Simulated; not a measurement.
# Quasiparticle gap of PtS2/PtS2 (1T bilayer)

Wanted: the fundamental gap of PtS2/PtS2 (1T bilayer) with a many-body correction, and what it costs.

Program: an electronic-structure code. Level of theory: PBE, then G0W0 on it, plane waves, PAW. Results are calculated unless marked as measured.

Report form: the programs' logs are mostly left out.

### Step 1. The starting structure

The cell holds 6 atoms: 2 Pt and 4 S. Its edges and angles: a = 3.570 Å, b = 3.570 Å, c = 43.100 Å, α = 90.0°, β = 90.0°, γ = 120.0°. Regions: layer 1 (PtS2), 3 atoms (1 Pt and 2 S); layer 2 (PtS2), 3 atoms (1 Pt and 2 S). Vacuum lies along c.

The start is a generated structure, not a measured one. At the settings of the band run the largest force is still 0.10 eV/Å. Spin-orbit coupling is left out unless a step names it. The Coulomb interaction is cut off across the vacuum.

### Step 2. Relaxing the structure

A relaxation at this level of theory: leftover forces would pass straight into the levels.

This step: DFT, PBE-D3(BJ), plane waves, PAW; PAW set soft_1.

Input file input.yaml:

```yaml
crystal:
  lattice:
    - [3.57, 0.0, 0.0]
    - [-1.785, 3.0917106915, 0.0]
    - [0.0, 0.0, 43.1]
  atoms:
    - { symbol: Pt, position: [0.0, 0.0, 0.4364269142] }
    - { symbol: S, position: [0.3333333333, 0.6666666667, 0.4651972158] }
    - { symbol: S, position: [0.6666666667, 0.3333333333, 0.4076566125] }
    - { symbol: Pt, position: [0.3333333333, 0.6666666667, 0.5635730858] }
    - { symbol: S, position: [0.0, 0.0, 0.5923433875] }
    - { symbol: S, position: [0.6666666667, 0.3333333333, 0.5348027842] }
  periodic: [true, true, false]
kpoints:
  mp_grid: { grid: [9, 9, 1] }
hamiltonian:
  xc: pbe
  dispersion: d3bj
  pseudopotentials: { kind: paw, paw: { folder: soft_1 } }
scf:
  occupations: { method: fermi_dirac, width: 0.02 }
relax:
  f_tol: 0.01
  max_steps: 100
  cell: {}
```

The run is started by

```bash
dft run input.yaml --threads 4 --pin off --max-ram 17510MiB --backend cpu --events-out ev --progress --plain --runs-dir out
```

It took 31 s on 4 threads of Arm Neoverse V2, shared host; peak memory 0.81 GiB.

The steps of the relaxation:

```
step  energy less that of the first step (eV)  largest force component (eV/Å)  volume (Å³)
   1                                   0.0000                          0.1742       475.71
   2                                  -0.0371                          0.1225       467.36
   3                                  -0.0392                          0.0273       469.64
   4                                  -0.0395                          0.0182       469.61
   5                                  -0.0395                          0.0265       469.83
   6                                  -0.0396                          0.0004       469.92
  7*                                  -0.0392                          0.0004       469.92
```

Relaxation steps marked * repeat the geometry before them on a plane-wave basis chosen anew for their cell, so energy and pressure can jump there.

Forces are held to the 6 operations that the run works with; a distortion that breaks them can't arise in this run.

```
cell as run  before  after  change
      a (Å)   3.570  3.548  -0.6 %
      b (Å)   3.570  3.548  -0.6 %
```

The atoms that moved most (Å, along periodic axes as changes of fractional coordinates times the final cell, across vacuum about the mean position):

```
atom     dx     dy      dz  length
 Pt1  0.000  0.000   0.178   0.178
  S3  0.000  0.000   0.176   0.176
 Pt4  0.000  0.000  -0.176   0.176
  S5  0.000  0.000  -0.175   0.175
  S6  0.000  0.000  -0.167   0.167
  S2  0.000  0.000   0.163   0.163
```

The relaxed structure:

```xyz
6
Lattice="3.5482 0.0000 0.0000 -1.7741 3.0728 0.0000 0.0000 0.0000 43.1000" Properties=species:S:1:pos:R:3
Pt    0.0000    0.0000   18.9881
S     0.0000    2.0486   20.2131
S     1.7741    1.0243   17.7460
Pt    0.0000    2.0486   24.1145
S     0.0000    0.0000   25.3549
S     1.7741    1.0243   22.8834
```

### Step 3. The PBE band structure

The cheap functional maps the bands first; the places of the edges decide which points the dearer methods must see.

This step: DFT, PBE, plane waves, PAW; PAW set soft_1.

The cell differs from the one that the last finished run ended in (c 43.100 → 38.400 Å).

Input file input.yaml:

```yaml
crystal:
  lattice:
    - [3.5482051191, 0.0, 0.0]
    - [-1.7741025596, 3.072835771, 0.0]
    - [0.0, 0.0, 38.4]
  atoms:
    - { symbol: Pt, position: [0.0, 0.0, 0.4332705896] }
    - { symbol: S, position: [0.3333333333, 0.6666666667, 0.4651733962] }
    - { symbol: S, position: [0.6666666667, 0.3333333333, 0.4009256785] }
    - { symbol: Pt, position: [0.3333333333, 0.6666666667, 0.5667712409] }
    - { symbol: S, position: [0.0, 0.0, 0.5990743215] }
    - { symbol: S, position: [0.6666666667, 0.3333333333, 0.53471209] }
  periodic: [true, true, false]
kpoints:
  mp_grid: { grid: [6, 6, 1] }
  band_path:
    path:
      - [0, 0, 0]
      - [0.5, 0, 0]
      - [0.3333333333333, 0.3333333333333, 0]
      - [0, 0, 0]
    npoints: 10
hamiltonian:
  xc: pbe
  pseudopotentials: { kind: paw, paw: { folder: soft_1 } }
scf:
  occupations: { method: fermi_dirac, width: 0.02 }
  n_extra_bands: 6
output:
  eigenvalues: true
  forces: true
  stress: true
  write_density: true
  write_potential: true
  elf: true
  volumetric_format: npy
```

The job ended after 8.2 s (4 threads; peak memory 0.79 GiB).

Numbers from this step:

```yaml
filled_bands: 30
gap: 1.036 eV
valence_top_at: k = (0.067, 0.067, 0.000)
conduction_bottom_at: k = (0.250, 0.000, 0.000)
least_direct_gap: 1.395 eV
cell_height: 38.4 Å
thickness_between_outer_atoms: 7.609 Å
ionisation_potential_top_face: 5.693 eV
electron_affinity_top_face: 4.657 eV
```

The gap is indirect, with the least direct gap 0.36 eV higher.

The electronic bands at the labelled points (eV, zero at the top of the highest nominally filled band):

```
  point  band 27  band 28  band 29  band 30  band 31  band 32  band 33  band 34
      Γ    -0.99    -0.81    -0.81    -0.35     2.49     2.49     2.72     2.72
halfway    -1.10    -0.92    -0.89    -0.43     1.04     1.65     2.01     2.33
      M    -2.39    -2.24    -2.18    -1.82     2.15     2.18     2.33     2.58
halfway    -1.82    -1.68    -1.43    -1.26     1.55     1.66     2.08     2.20
      K    -1.51    -1.38    -1.22    -1.20     1.27     1.48     1.59     1.96
halfway    -1.30    -0.99    -0.73    -0.42     1.30     1.45     1.64     2.02
      Γ    -0.99    -0.81    -0.81    -0.35     2.49     2.49     2.72     2.72
```

ELF in the ca plane at fractional y = 0.000, with atoms of Pt and S within 0.2 Å of it. It is the smooth field of the valence electrons, not physical close to the nuclei.

Ten even steps from '0' (0.00) to '9' (0.93), each cell a mean:
```
00000000000000000001245665421000000001574159
00000000000000000012233554322100011111378889
00000000000000001245543333454200245432246776
00000000000000013567764223676411477743332221
00000000000000014677764114677511478743332100
00000000000000012456653223566410366642234443
00000000000000000123333443333100123322358888
00000000000000000001234665321000000001477579
00000000000000000001256666531000000001572049
```
Columns run along c (16.0 Å, from fractional 0.21 to 0.63 of the cell), rows up along a (3.5 Å). Atoms in or near the plane, at fractional coordinates: Pt at (0.43, 0.00), S at (0.60, 0.00).

Valence density in the ca plane at fractional y = 0.000, with atoms of Pt and S within 0.2 Å of it. It is the smooth field of the valence electrons, not physical close to the nuclei.

Ten steps, logarithmic in the rise over the least value, from '0' (0 e/Å³) to '9' (10 e/Å³), each cell a mean:
```
00000000000000000001258998521000000011345454
00000000000000000001235776421000011112344543
00000000000000000012233443322100122233333322
00000000000000000112332222332111123344432210
00000000000000000122332222332211233444432110
00000000000000000012333333332111123333333221
00000000000000000011234554321100011222334432
00000000000000000001247887421000000112345554
00000000000000000001258998621000000011344345
```
Columns run along c (16.0 Å, from fractional 0.21 to 0.63 of the cell), rows up along a (3.5 Å). Atoms in or near the plane, at fractional coordinates: Pt at (0.43, 0.00), S at (0.60, 0.00).

### Step 4. One-shot GW

G0W0 replaces the xc potential by the self-energy, built once from these orbitals. Only a window of levels is corrected, while the sums run over the empty bands that the input names. This step takes PAW set soft_1 files.

This step: G0W0 on PBE, plane waves, PAW; PAW set soft_1.

input.yaml, the sections that differ from step 3:

```yaml
kpoints:
  mp_grid: { grid: [6, 6, 1] }
scf:
  occupations: { method: fixed }
  convergence: { dr2_threshold: 1.0e-10 }
gw:
  n_empty_bands: 617
  ecut_chi: 75.0
  qp_bands: [v2, c2]
  qp_kpoints: band_edges
  screening: { model: contour_deformation }
# crystal, hamiltonian: as in step 3
# output: removed
```

The job ended after 10 min (4 threads; peak memory 7.4 GiB).

Numbers from this step:

```yaml
bands_summed: 647
plane_waves_in_the_screening_matrix: 673
q_points_in_the_mesh: 36
g0w0_gap_on_the_mesh: 2.052 eV
k_of_the_valence_top: 0, 0.1667, 0
k_of_the_conduction_bottom: 0.1667, 0.1667, 0
starting_gap_on_the_mesh: 1.320 eV
z_at_the_valence_top: 0.7210
z_at_the_conduction_bottom: 0.7281
least_direct_g0w0_gap_on_the_computed_points: 2.167 eV
```

The gap on the mesh goes from 1.32 eV to 2.05 eV, a correction of +0.73 eV, though a band edge has moved to another state. The start differs from the 1.04 eV found before because this mesh misses an edge.

Limits: finite bands, cutoff and mesh; coarse mesh for a sheet; no spin polarisation; d states lean on the start; no spin-orbit coupling. v1 is the top filled band, c1 the lowest empty one. The levels before and after the correction (eV, zero at the valence-band top of each column):

```
           conduction bottom  valence top
Kohn-Sham               1.32         0.00
     G0W0               2.05         0.00
```

```
                        level  occupation  energy (eV)
Kohn-Sham      (0 0.167 0) v2           2       -0.624
Kohn-Sham      (0 0.167 0) v1           2        0.000
Kohn-Sham      (0 0.167 0) c1           0        1.476
Kohn-Sham      (0 0.167 0) c2           0        1.690
Kohn-Sham  (0.167 0.167 0) v2           2       -0.684
Kohn-Sham  (0.167 0.167 0) v1           2       -0.370
Kohn-Sham  (0.167 0.167 0) c1           0        1.347
Kohn-Sham  (0.167 0.167 0) c2           0        1.501
     G0W0      (0 0.167 0) v2           2       -0.726
     G0W0      (0 0.167 0) v1           2        0.000
     G0W0      (0 0.167 0) c1           0        2.167
     G0W0      (0 0.167 0) c2           0        2.398
     G0W0  (0.167 0.167 0) v2           2       -0.773
     G0W0  (0.167 0.167 0) v1           2       -0.403
     G0W0  (0.167 0.167 0) c1           0        2.052
     G0W0  (0.167 0.167 0) c2           0        2.233
```

The parts of the quasiparticle energy at the two band edges (eV; QP = start + Σx + Σc − Vxc):

```
 run               edge  start      Σx     Σc     Vxc     Z     QP
G0W0        valence top  -5.80  -20.74   1.89  -18.68  0.72  -5.97
G0W0  conduction bottom  -4.46  -15.95  -2.97  -19.47  0.73  -3.92
```

 Where G0W0 reorders the edges (G0W0), the two states listed lie further apart at the start than the starting gap.

### Step 5. What spin-orbit coupling does to the gap

The many-body steps leave out spin-orbit coupling, so its effect is taken from a two-component run, with twice the bands.

This step: DFT, PBE with spin-orbit coupling, plane waves, PAW; PAW set soft_1.

Changes to input.yaml since step 4:

```diff
@@ -15,13 +15,23 @@
   mp_grid: { grid: [6, 6, 1] }
+  band_path:
+    path:
+      - [0.0, 0.0, 0.0]
+      - [0.5, 0.0, 0.0]
+      - [0.3333333333, 0.3333333333, 0.0]
+      - [0.0666666667, 0.0666666667, 0.0]
+      - [0.25, 0.0, 0.0]
+      - [0.2, 0.0, 0.0]
+    npoints: 1
 hamiltonian:
   xc: pbe
-  pseudopotentials: { kind: paw, paw: { folder: soft_1 } }
+  pseudopotentials: { kind: paw_fr, paw: { folder: soft_1 } }
 scf:
-  occupations: { method: fixed }
-  convergence: { dr2_threshold: 1.0e-10 }
-gw:
-  n_empty_bands: 617
-  ecut_chi: 75.0
-  qp_bands: [v2, c2]
-  qp_kpoints: band_edges
-  screening: { model: contour_deformation }
+  occupations: { method: fermi_dirac, width: 0.02 }
+  n_extra_bands: 12
+magnetization:
+  noncollinear: true
+  spin_orbit: true
+output:
+  eigenvalues: true
+  forces: true
+  stress: true
```

Wall time 37 s (4 threads); peak memory 2.2 GiB; 2.4 min of CPU time.

Numbers from this step:

| Quantity | Value |
| --- | --- |
| gap | 1.053 eV |
| valence top at | k = (0.067, 0.067, 0.000) |
| conduction bottom at | k = (0.250, 0.000, 0.000) |
| least direct gap | 1.381 eV |
| cell height | 38.4 Å |
| thickness between outer atoms | 7.609 Å |
| ionisation potential (top face) | 5.678 eV |
| electron affinity (top face) | 4.624 eV |

The gap stands +0.02 eV against PBE.

With spin-orbit coupling the PBE gap goes from 1.036 eV to 1.053 eV, a change of +0.017 eV, read at the same corners and edge points and on the mesh. Added to the G0W0 gap, 2.052 eV, it gives 2.069 eV.

### Step 6. Outcome

```json
{"PBE gap": "1.04 eV, indirect", "G0W0 gap on the mesh": "2.05 eV, from k = (0.000, 0.167, 0.000) to k = (0.167, 0.167, 0.000)", "with the spin-orbit change": "2.07 eV", "GW settings": "6×6×1 mesh, 617 empty bands, screening to 75 eV, PAW set soft_1 files", "known limits": "not at the basis limit; coarse mesh for a sheet; no spin polarisation; d states lean on the start"}
```

What this shows: G0W0 changes the gap by +0.73 eV, from 1.32 eV to 2.05 eV on the mesh. The two states that bound the G0W0 gap shift by −0.17 and +0.54 eV on the run's own scale; in a sheet such absolute shifts are far from their band limit. G0W0 reorders the edges: its gap runs from (0.000, 0.167, 0.000) to (0.167, 0.167, 0.000), states that lie 1.35 eV apart in PBE. Like for like they move by +0.70 eV; the correction varies over the zone, so a rigid shift is only rough here. Z is 0.72 and 0.73 at the edges, as usual for well-defined quasiparticles. The GW step took 10 min, about 73 times the 8.2 s of the PBE step. The run is at finite bands, cutoff and mesh; with a second rung (279 bands and 41 eV gave 1.99 eV, 647 bands and 75 eV 2.05 eV), a line in one over the bands estimates the limit at 2.10 eV on this mesh. The mesh in the plane is coarse for a sheet; gap and any exciton binding can still move on denser ones. The runs have no spin polarisation. For a closed low-spin shell that is the natural state; where a d or f shell is open it is a constraint, and the gap is then not the crystal's own. With d states at the gap, one-shot GW leans hard on its start.

[Paths, hosts, dates, memory and timing lines, banners, echoed tables and standing remarks are left out of the program output.]

[Logs are printed without paths, hosts, clocks, repeated set-up lines and the standing remarks that a program may print on its own settings, such as how far it seeks lower states.]

[Runs of the session that timed out or met a known fault of the program may be left out.]

[Cells called generated may have been cut or substituted from an entry of the Crystallography Open Database or the Materials Project.]

[Hosts, paths, dates, database ids (printed as entryN), source tags and the programs' standing remarks are cut or masked in the printed files.]
